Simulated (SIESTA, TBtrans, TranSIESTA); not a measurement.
# Transport through Ga chain with two Cl atoms in line (relaxed at zero bias, lead layers held), part 4 of 5

Wanted: T(E) and the current-voltage curve of Ga chain with two Cl atoms in line (relaxed at zero bias, lead layers held). The current runs along the third cell vector; the first and last atoms are layers of the leads.

SIESTA 5.4.2, TranSIESTA 5.4.2 and TBtrans 5.4.2; PBE, numerical atomic orbitals (DZP), PseudoDojo norm-conserving files converted to PSML; Green functions with half-infinite leads (the session's first sound run).

So far, transmission at the Fermi level: step 5 (T(E) at 0 V) 0.149. Also open channels of the lead: step 5 3.00.

### Step 7. Transmission and current under bias, bias 0.25 V

This step: PBE, numerical atomic orbitals (DZP), PseudoDojo norm-conserving files converted to PSML; open system by non-equilibrium Green functions (TBtrans 5.4.2).

The transmission is formed anew from the Hamiltonian under bias, and the current is its integral weighted by the difference of the leads' Fermi functions.

The input, TBT.fdf:

```
TS.Voltage 0.25 eV
%block TBT.k
  1 0 0 0.0
  0 1 0 0.0
  0 0 1 0.0
%endblock TBT.k
%block TBT.Contour.line
  from -2.0125 eV to 2.0125 eV
  delta 0.025 eV
  method mid-rule
%endblock TBT.Contour.line
TBT.T.Bulk true
TBT.DOS.Gf true
TBT.T.Eig 3
TBT.Elecs.Eta 0.0001 eV
TBT.DOS.A true
TBT.Current.Orb true
%include DEV.fdf
```

Started as:

```sh
$ OMP_NUM_THREADS=1 mpirun -n 2 tbtrans TBT.fdf > main.tbt0.25.out
```

The log of the run:

```text
[set-up: chosen lines alone; mixer, timer, moment and ruler lines and repeats of a warning are left out throughout]
                           *  WELCOME TO TBtrans  *
reinit: Reading from file TBT.fdf
reinit: System Label: DEV
tbt: Number of transport k-points = 1
tbt: Electronic temperature (reference)             =  300.0000 K
tbt: Voltage                                        =    0.2500 Volts
tbt:           >> Electrodes <<
tbt: >> Left
tbt:   Chemical shift                               =    0.125000 eV
tbt:   Electronic temperature                       =  300.000000 K
tbt:   Electrode self-energy imaginary Eta          =  0.1000E-03 eV
tbt: >> Right
tbt:   Chemical shift                               =   -0.125000 eV
tbt:   Electronic temperature                       =  300.000000 K
tbt:   Electrode self-energy imaginary Eta          =  0.1000E-03 eV
ts:              >> TBtrans contour <<
 Left principal cell is extending out with 64 elements:
    Atom 3 connects with atom 1
    Orbital 52 connects with orbital 16
    Hamiltonian value: |H(52,124)|@R=2 =  0.653E-10 eV
    Overlap          :  S(52,124)|@R=2 =   0.00
 Right principal cell is extending out with 64 elements:
    Atom 1 connects with atom 3
    Orbital 16 connects with orbital 52
    Hamiltonian value: |H(16,214)|@R=-2 =  0.653E-10 eV
    Overlap          :  S(16,214)|@R=-2 =   0.00
Region (6): [A]-device
  [ 4 -- 9 ]
  [ 1 -- 3 ]
  [ 4 -- 6 ]
  [ 10 -- 12 ]
  [ 7 -- 9 ]
Region (2): [TRI] device region
tbt: [memory] sum of electrode and sparse: 998.047 kB
tbt: Estimated file size of DEV.TBT.nc: 4.597 MB
[...]
Currents (ensure entire Fermi function window):
Left -> Right, V [V] / I [A]: 0.250000     V / 0.147381E-05 A
Left -> Right, V [V] / P [W]: 0.250000     V / -.178995E-06 W
```

The job ended after 2.2 s (2 MPI ranks of Arm Neoverse V2, shared host; peak memory 0.18 GiB).

This step gave:

```yaml
transmission_at_the_fermi_level: 0.1524
current: 2.95e-6 A, both spins
```

One spin; bias 0.25 V; set to 0 where a lead has no channel. Transmission against energy, zero at the mean Fermi level:

| energy (eV) | transmission |
| --- | --- |
| -2.000 | 0.0598 |
| -1.800 | 0.0578 |
| -1.600 | 0 |
| -1.450 | 0.0543 |
| -1.400 | 0.0526 |
| -1.200 | 0.0603 |
| -1.000 | 0.0673 |
| -0.800 | 0.0738 |
| -0.600 | 0.0823 |
| -0.400 | 0.0933 |
| -0.200 | 0.107 |
| 0.000 | 0.152 |
| 0.200 | 0.164 |
| 0.400 | 0.187 |
| 0.600 | 0.215 |
| 0.800 | 0.244 |
| 1.000 | 0.273 |
| 1.200 | 0.296 |
| 1.400 | 0.311 |
| 1.575 | 0.315 |
| 1.600 | 0.315 |
| 1.800 | 0.307 |
| 2.000 | 0.289 |

The current is 2.95 μA for both spins, so I/V is 0.152 G0. TBtrans prints one spin, half of that. By hand: Landauer's sum over the window from -0.125 to 0.125 eV: T at five even points is 0.114, 0.158, 0.152, 0.154, 0.158, Simpson's rule gives a mean of 0.152, and I ≈ 77.48 µS × 0.152 × 0.25 V = 2.94 μA, with sharp Fermi edges.

### Step 8. Self-consistent junction under bias, bias 0.5 V

This step: PBE, numerical atomic orbitals (DZP), PseudoDojo norm-conserving files converted to PSML; open system by non-equilibrium Green functions (TranSIESTA 5.4.2).

The bias moves on to 0.5 V from the last converged density.

The input, DEV.fdf:

```
SystemLabel DEV
NumberOfAtoms 12
NumberOfSpecies 2
%block ChemicalSpeciesLabel
  1 31 Ga
  2 17 Cl
%endblock ChemicalSpeciesLabel
LatticeConstant 1.0 Ang
%block LatticeVectors
  9.000000 0.000000 0.000000
  0.000000 9.000000 0.000000
  0.000000 0.000000 29.137000
%endblock LatticeVectors
AtomicCoordinatesFormat Ang
%block AtomicCoordinatesAndAtomicSpecies
  4.500000 4.500000 1.275000 1
  4.500000 4.500000 3.825000 1
  4.500000 4.500000 6.375000 1
  4.500000 4.500000 8.686779 1
  4.500000 4.500000 11.036474 1
  4.500000 4.500000 13.172772 2
  4.500000 4.500000 15.964183 2
  4.500000 4.500000 18.100486 1
  4.500000 4.500000 20.450202 1
  4.500000 4.500000 22.762000 1
  4.500000 4.500000 25.312000 1
  4.500000 4.500000 27.862000 1
%endblock AtomicCoordinatesAndAtomicSpecies
XC.Functional GGA
XC.Authors PBE
PAO.BasisSize DZP
PAO.EnergyShift 0.01 Ry
PAO.SplitNorm 0.15
Mesh.Cutoff 250 Ry
ElectronicTemperature 300 K
Spin non-polarized
MaxSCFIterations 120
SCF.MustConverge true
SCF.DM.Tolerance 0.002
SCF.H.Tolerance 0.03 eV
TS.SCF.DM.Tolerance 0.0001
TS.SCF.H.Tolerance 3.675e-04 Ry
SCF.Mixer.Method Pulay
SCF.Mixer.Weight 0.1
SCF.Mixer.History 4
WriteMullikenPop 1
%block kgrid.MonkhorstPack
  1 0 0 0.0
  0 1 0 0.0
  0 0 6 0.0
%endblock kgrid.MonkhorstPack
%block TS.Elecs
  Left
  Right
%endblock TS.Elecs
%block TS.Elec.Left
  HS ELEC.TSHS
  DM-init bulk
  chemical-potential Left
  semi-inf-direction -A3
  electrode-position 1
  bulk true
  Eta 0.0001 eV
  Out-of-core true
  tbt.Out-of-core false
%endblock TS.Elec.Left
%block TS.Elec.Right
  HS ELEC.TSHS
  DM-init bulk
  chemical-potential Right
  semi-inf-direction +A3
  electrode-position end -1
  bulk true
  Eta 0.0001 eV
  Out-of-core true
  tbt.Out-of-core false
%endblock TS.Elec.Right
%block TS.ChemPots
  Left
  Right
%endblock TS.ChemPots
%block TS.ChemPot.Left
  mu V/2
  contour.eq
    begin
      C-Left
      T-Left
    end
%endblock TS.ChemPot.Left
%block TS.Contour.C-Left
  part circle
  from -40.0 eV + V/2 to -10 kT + V/2
  points 25
  method g-legendre
%endblock TS.Contour.C-Left
%block TS.Contour.T-Left
  part tail
  from prev to inf
  points 10
  method g-fermi
%endblock TS.Contour.T-Left
%block TS.ChemPot.Right
  mu -V/2
  contour.eq
    begin
      C-Right
      T-Right
    end
%endblock TS.ChemPot.Right
%block TS.Contour.C-Right
  part circle
  from -40.0 eV - V/2 to -10 kT - V/2
  points 25
  method g-legendre
%endblock TS.Contour.C-Right
%block TS.Contour.T-Right
  part tail
  from prev to inf
  points 10
  method g-fermi
%endblock TS.Contour.T-Right
TS.Elecs.Neglect.Principal true
TS.Contours.Eq.Pole 2.5 eV
%block TS.Contours.nEq
  neq
%endblock TS.Contours.nEq
%block TS.Contour.nEq.neq
  part line
  from -|V|/2 - 5 kT to |V|/2 + 5 kT
  delta 0.02 eV
  method mid-rule
%endblock TS.Contour.nEq.neq
SaveElectrostaticPotential true
DM.UseSaveDM true
SolutionMethod transiesta
TS.Voltage 0.5 eV
TS.SCF.dQ.Converge false
TS.Contours.nEq.Eta 0.005 eV
```

Started as:

```sh
$ OMP_NUM_THREADS=1 mpirun -n 2 siesta DEV.fdf > main.scf0.5.out
```

The log of the run:

```text
[...]
initatomlists: Number of atoms, orbitals, and projectors:     12   206   216
siesta: k-grid: Number of k-points = 4
ts: Voltage                                         =    0.5000 Volts
Attempting to read DM, EDM from TSDE file... Succeeded...
InitMesh: MESH = 90 x 90 x 288 = 2332800
[...]
iscf     Eharris(eV)        E_KS(eV)     FreeEng(eV)     dDmax    Ef(eV) dHmax(eV)
[...]
ts-scf:   10   -25687.883845   -25687.878217   -25687.878217  0.000138 -3.676310  0.007615
ts-q:    65.090    38.182     0.915    38.182     0.914  0.101E+00
[...]
ts-q:    65.090    38.182     0.915    38.182     0.914  0.101E+00
ts-scf:   13   -25687.872548   -25687.872746   -25687.872746  0.000048 -3.676310  0.001500
[...]
SCF Convergence by DM+H criterion
max |DM_out - DM_in|         :     0.0000479154
max |H_out - H_in|      (eV) :     0.0014995781
     Q(TS) - Q(dev)          :     0.1006015098
SCF cycle converged after 13 iterations
Total charge                  [Q]  :    144.10060
Excess charge                [dQ]  :  1.00602E-01
siesta:         Total =  -21679.508451
siesta:         Fermi =      -3.676310
dhscf: Vacuum level (max, mean) =    0.402213    0.054206 eV
Job completed
```

Elapsed: 23 s, on 2 MPI ranks; peak memory 0.74 GiB.

Electrostatic, mean over the points within 1.5 Å of the atoms' projections. Potential energy less that at 0 V, bias 0.5 V against z:

| z (Å) | potential energy less that at 0 V, bias 0.5 V (eV) |
| --- | --- |
| 0 | 0.250 |
| 1 | 0.249 |
| 2 | 0.248 |
| 3 | 0.248 |
| 4 | 0.248 |
| 5 | 0.250 |
| 6 | 0.252 |
| 7 | 0.248 |
| 8 | 0.254 |
| 9 | 0.269 |
| 10 | 0.264 |
| 11 | 0.256 |
| 12 | 0.180 |
| 13 | 0.151 |
| 14 | 0.0953 |
| 15 | -0.0769 |
| 16 | -0.148 |
| 17 | -0.173 |
| 18 | -0.250 |
| 19 | -0.267 |
| 20 | -0.270 |
| 21 | -0.260 |
| 22 | -0.247 |
| 23 | -0.251 |
| 24 | -0.250 |
| 25 | -0.249 |
| 26 | -0.249 |
| 27 | -0.250 |
| 28 | -0.251 |
| 29 | -0.252 |

The open region is not held to a fixed charge; it ends 0.10 electron over neutrality, which is much: levels can be shifted.

### Step 9. Transmission and current under bias, bias 0.5 V

This step: PBE, numerical atomic orbitals (DZP), PseudoDojo norm-conserving files converted to PSML; open system by non-equilibrium Green functions (TBtrans 5.4.2).

TBT.fdf, as its differences from that of step 7:

```diff
@@ -1,2 +1,2 @@
-TS.Voltage 0.25 eV
+TS.Voltage 0.5 eV
 %block TBT.k
```

Started as:

```sh
$ OMP_NUM_THREADS=1 mpirun -n 2 tbtrans TBT.fdf > main.tbt0.5.out
```

The log of the run:

```text
[set-up: chosen lines alone; mixer, timer, moment and ruler lines and repeats of a warning are left out throughout]
                           *  WELCOME TO TBtrans  *
reinit: Reading from file TBT.fdf
reinit: System Label: DEV
tbt: Number of transport k-points = 1
tbt: Electronic temperature (reference)             =  300.0000 K
tbt: Voltage                                        =    0.5000 Volts
tbt:           >> Electrodes <<
tbt: >> Left
tbt:   Chemical shift                               =    0.250000 eV
tbt:   Electronic temperature                       =  300.000000 K
[...]
Overlap          :  S(52,124)|@R=2 =   0.00
 Right principal cell is extending out with 64 elements:
    Atom 1 connects with atom 3
    Orbital 16 connects with orbital 52
    Hamiltonian value: |H(16,214)|@R=-2 =  0.653E-10 eV
    Overlap          :  S(16,214)|@R=-2 =   0.00
Region (6): [A]-device
  [ 4 -- 9 ]
  [ 1 -- 3 ]
  [ 4 -- 6 ]
  [ 10 -- 12 ]
  [ 7 -- 9 ]
Region (2): [TRI] device region
tbt: [memory] sum of electrode and sparse: 998.047 kB
tbt: Estimated file size of DEV.TBT.nc: 4.597 MB
[...]
Currents (ensure entire Fermi function window):
Left -> Right, V [V] / I [A]: 0.500000     V / 0.270481E-05 A
Left -> Right, V [V] / P [W]: 0.500000     V / -.603294E-06 W
```

Elapsed: 2.2 s, on 2 MPI ranks; peak memory 0.19 GiB.

One spin; bias 0.5 V; set to 0 where a lead has no channel. Transmission against energy, zero at the mean Fermi level:

| energy (eV) | transmission |
| --- | --- |
| -2.000 | 0.0602 |
| -1.900 | 0.0589 |
| -1.800 | 0.0561 |
| -1.700 | 0 |
| -1.600 | 0.0537 |
| -1.500 | 0.0579 |
| -1.400 | 0.0589 |
| -1.375 | 0.0589 |
| -1.300 | 0.0575 |
| -1.200 | 0 |
| -1.100 | 0.0612 |
| -1.000 | 0.0673 |
| -0.900 | 0.0707 |
| -0.800 | 0.0743 |
| -0.700 | 0.0783 |
| -0.600 | 0.0828 |
| -0.500 | 0.0880 |
| -0.400 | 0.0938 |
| -0.300 | 0.100 |
| -0.200 | 0.108 |
| -0.100 | 0.116 |
| 0.000 | 0.125 |
| 0.100 | 0.163 |
| 0.200 | 0.167 |
| 0.300 | 0.177 |
| 0.400 | 0.188 |
| 0.500 | 0.201 |
| 0.600 | 0.214 |
| 0.700 | 0.228 |
| 0.800 | 0.243 |
| 0.900 | 0.256 |
| 1.000 | 0.270 |
| 1.100 | 0.281 |
| 1.200 | 0.292 |
| 1.300 | 0.300 |
| 1.400 | 0.306 |
| 1.500 | 0.309 |
| 1.575 | 0.309 |
| 1.600 | 0.309 |
| 1.700 | 0.307 |
| 1.800 | 0.302 |
| 1.900 | 0.294 |
| 2.000 | 0.285 |

The current is 5.41 μA for both spins, so I/V is 0.140 G0. TBtrans prints one spin, half of that. By hand: Landauer's sum over the window from -0.25 to 0.25 eV: T at five even points is 0.104, 0.114, 0.125, 0.163, 0.172, Simpson's rule gives a mean of 0.136, and I ≈ 77.48 µS × 0.136 × 0.5 V = 5.28 μA, with sharp Fermi edges.

### Step 10. Self-consistent junction under bias, bias 0.75 V

This step: PBE, numerical atomic orbitals (DZP), PseudoDojo norm-conserving files converted to PSML; open system by non-equilibrium Green functions (TranSIESTA 5.4.2).

The bias moves on to 0.75 V from the last converged density.

DEV.fdf, as its differences from that of step 8:

```diff
@@ -135,3 +135,3 @@
 SolutionMethod transiesta
-TS.Voltage 0.5 eV
+TS.Voltage 0.75 eV
 TS.SCF.dQ.Converge false
```

Started as:

```sh
$ OMP_NUM_THREADS=1 mpirun -n 2 siesta DEV.fdf > main.scf0.75.out
```

The log of the run:

```text
[...]
initatomlists: Number of atoms, orbitals, and projectors:     12   206   216
siesta: k-grid: Number of k-points = 4
ts: Voltage                                         =    0.7500 Volts
Attempting to read DM, EDM from TSDE file... Succeeded...
InitMesh: MESH = 90 x 90 x 288 = 2332800
[...]
iscf     Eharris(eV)        E_KS(eV)     FreeEng(eV)     dDmax    Ef(eV) dHmax(eV)
[...]
ts-scf:    9   -25687.841005   -25687.850474   -25687.850474  0.000521 -3.676310  0.011211
ts-q:    65.092    38.182     0.915    38.182     0.913  0.101E+00
[...]
ts-q:    65.091    38.182     0.915    38.182     0.913  0.101E+00
ts-scf:   12   -25687.854751   -25687.856232   -25687.856232  0.000072 -3.676310  0.003970
[...]
SCF Convergence by DM+H criterion
max |DM_out - DM_in|         :     0.0000717651
max |H_out - H_in|      (eV) :     0.0039699963
     Q(TS) - Q(dev)          :     0.1006980678
SCF cycle converged after 12 iterations
Total charge                  [Q]  :    144.10070
Excess charge                [dQ]  :  1.00698E-01
siesta:         Total =  -21679.491938
siesta:         Fermi =      -3.676310
dhscf: Vacuum level (max, mean) =    0.520538    0.054583 eV
Job completed
```

Run time: 23 s. Hardware: 2 MPI ranks; peak memory 0.75 GiB.

Electrostatic, mean over the points within 1.5 Å of the atoms' projections. The potential energy less that at 0 V, bias 0.75 V by z:

z (Å), potential energy less that at 0 V, bias 0.75 V (eV) and a bar from the least value:
```
        0      0.375 #############################
        1      0.374 #############################
        2      0.372 #############################
        3      0.371 #############################
        4      0.371 #############################
        5      0.374 #############################
        6      0.377 #############################
        7      0.371 #############################
        8      0.381 #############################
        9      0.404 ##############################
       10      0.397 ##############################
       11      0.385 #############################
       12      0.270 #########################
       13      0.226 #######################
       14      0.144 ####################
       15     -0.115 ###########
       16     -0.222 #######
       17     -0.258 #####
       18     -0.373 #
       19     -0.400 
       20     -0.406 
       21     -0.390 #
       22     -0.370 #
       23     -0.376 #
       24     -0.375 #
       25     -0.373 #
       26     -0.373 #
       27     -0.374 #
       28     -0.376 #
       29     -0.377 #
```

The open region is not held to a fixed charge; it ends 0.10 electron over neutrality, which is much: levels can be shifted.

### Step 11. Transmission and current under bias, bias 0.75 V

This step: PBE, numerical atomic orbitals (DZP), PseudoDojo norm-conserving files converted to PSML; open system by non-equilibrium Green functions (TBtrans 5.4.2).

TBT.fdf, as its differences from that of step 9:

```diff
@@ -1,2 +1,2 @@
-TS.Voltage 0.5 eV
+TS.Voltage 0.75 eV
 %block TBT.k
```

Started as:

```sh
$ OMP_NUM_THREADS=1 mpirun -n 2 tbtrans TBT.fdf > main.tbt0.75.out
```

The log of the run:

```text
[set-up: chosen lines alone; mixer, timer, moment and ruler lines and repeats of a warning are left out throughout]
                           *  WELCOME TO TBtrans  *
reinit: Reading from file TBT.fdf
reinit: System Label: DEV
tbt: Number of transport k-points = 1
tbt: Electronic temperature (reference)             =  300.0000 K
tbt: Voltage                                        =    0.7500 Volts
tbt:           >> Electrodes <<
tbt: >> Left
tbt:   Chemical shift                               =    0.375000 eV
tbt:   Electronic temperature                       =  300.000000 K
[...]
Overlap          :  S(52,124)|@R=2 =   0.00
 Right principal cell is extending out with 64 elements:
    Atom 1 connects with atom 3
    Orbital 16 connects with orbital 52
    Hamiltonian value: |H(16,214)|@R=-2 =  0.653E-10 eV
    Overlap          :  S(16,214)|@R=-2 =   0.00
Region (6): [A]-device
  [ 4 -- 9 ]
  [ 1 -- 3 ]
  [ 4 -- 6 ]
  [ 10 -- 12 ]
  [ 7 -- 9 ]
Region (2): [TRI] device region
tbt: [memory] sum of electrode and sparse: 998.047 kB
tbt: Estimated file size of DEV.TBT.nc: 4.597 MB
[...]
Currents (ensure entire Fermi function window):
Left -> Right, V [V] / I [A]: 0.750000     V / 0.396982E-05 A
Left -> Right, V [V] / P [W]: 0.750000     V / -.129106E-05 W
```

Elapsed: 2.2 s, on 2 MPI ranks; peak memory 0.19 GiB.

One spin; bias 0.75 V; set to 0 where a lead has no channel. The transmission by energy, zero at the mean Fermi level:

| energy (eV) | transmission |
| --- | --- |
| -2.000 | 0.0606 |
| -1.900 | 0.0555 |
| -1.800 | 0 |
| -1.700 | 0.0562 |
| -1.600 | 0.0586 |
| -1.500 | 0.0596 |
| -1.400 | 0.0605 |
| -1.300 | 0.0613 |
| -1.250 | 0.0615 |
| -1.200 | 0.0611 |
| -1.100 | 0 |
| -1.000 | 0.0593 |
| -0.900 | 0.0708 |
| -0.800 | 0.0750 |
| -0.700 | 0.0791 |
| -0.600 | 0.0837 |
| -0.500 | 0.0888 |
| -0.400 | 0.0946 |
| -0.300 | 0.101 |
| -0.200 | 0.108 |
| -0.100 | 0.116 |
| 0.000 | 0.125 |
| 0.100 | 0.135 |
| 0.200 | 0.178 |
| 0.300 | 0.180 |
| 0.400 | 0.189 |
| 0.500 | 0.201 |
| 0.600 | 0.213 |
| 0.700 | 0.226 |
| 0.800 | 0.239 |
| 0.900 | 0.252 |
| 1.000 | 0.264 |
| 1.100 | 0.275 |
| 1.200 | 0.285 |
| 1.300 | 0.292 |
| 1.400 | 0.297 |
| 1.500 | 0.300 |
| 1.575 | 0.301 |
| 1.600 | 0.301 |
| 1.700 | 0.299 |
| 1.800 | 0.294 |
| 1.900 | 0.287 |
| 2.000 | 0.278 |

The current is 7.94 μA for both spins, so I/V is 0.137 G0. TBtrans prints one spin, half of that.

### Step 12. Transmission and current under bias, bias 1 V

The self-consistent run for this step, of the same form as before, is left out; it ended after 12 cycles with 0.10 electron out of balance.

TBT.fdf, as its differences from that of step 11:

```diff
@@ -1,2 +1,2 @@
-TS.Voltage 0.75 eV
+TS.Voltage 1.0 eV
 %block TBT.k
```

Started as:

```sh
$ OMP_NUM_THREADS=1 mpirun -n 2 tbtrans TBT.fdf > main.tbt1.out
```

The log of the run:

```text
[set-up: chosen lines alone; mixer, timer, moment and ruler lines and repeats of a warning are left out throughout]
                           *  WELCOME TO TBtrans  *
reinit: Reading from file TBT.fdf
reinit: System Label: DEV
tbt: Number of transport k-points = 1
tbt: Electronic temperature (reference)             =  300.0000 K
tbt: Voltage                                        =    1.0000 Volts
tbt:           >> Electrodes <<
tbt: >> Left
tbt:   Chemical shift                               =    0.500000 eV
tbt:   Electronic temperature                       =  300.000000 K
[...]
Overlap          :  S(52,124)|@R=2 =   0.00
 Right principal cell is extending out with 64 elements:
    Atom 1 connects with atom 3
    Orbital 16 connects with orbital 52
    Hamiltonian value: |H(16,214)|@R=-2 =  0.653E-10 eV
    Overlap          :  S(16,214)|@R=-2 =   0.00
Region (6): [A]-device
  [ 4 -- 9 ]
  [ 1 -- 3 ]
  [ 4 -- 6 ]
  [ 10 -- 12 ]
  [ 7 -- 9 ]
Region (2): [TRI] device region
tbt: [memory] sum of electrode and sparse: 998.047 kB
tbt: Estimated file size of DEV.TBT.nc: 4.597 MB
[...]
Currents (ensure entire Fermi function window):
Left -> Right, V [V] / I [A]:  1.00000     V / 0.528068E-05 A
Left -> Right, V [V] / P [W]:  1.00000     V / -.223844E-05 W
```

It took 2.2 s on 2 MPI ranks; peak memory 0.19 GiB.

One spin; bias 1 V; set to 0 where a lead has no channel. The transmission by energy, zero at the mean Fermi level:

energy (eV), transmission and a bar from the least value:
```
   -2.000      0.051 
   -1.800      0.058 #
   -1.600      0.060 #
   -1.400      0.062 #
   -1.200      0.064 ##
   -1.125      0.065 ##
   -1.000      0.054 
   -0.800      0.075 ###
   -0.600      0.085 ####
   -0.400      0.096 ######
   -0.200      0.109 #######
    0.000      0.126 #########
    0.200      0.146 ############
    0.400      0.194 ##################
    0.600      0.212 ####################
    0.800      0.235 #######################
    1.000      0.257 ##########################
    1.200      0.275 ############################
    1.400      0.286 ##############################
    1.575      0.290 ##############################
    1.600      0.289 ##############################
    1.800      0.284 #############################
    2.000      0.270 ############################
```

The current is 10.6 μA for both spins, so I/V is 0.136 G0. TBtrans prints one spin, half of that.

(Part 4 of 5 ends here.)

[Logs are printed without paths, hosts, clocks, repeated set-up lines and the standing remarks that a program may print on its own settings, such as how far it seeks lower states.]

[Hosts, paths, dates, database ids (printed as entryN), source tags and the programs' standing remarks are cut or masked in the printed files.]

[The hand estimate by Mott's formula is printed only where it lies within 25 % of the full integral.]
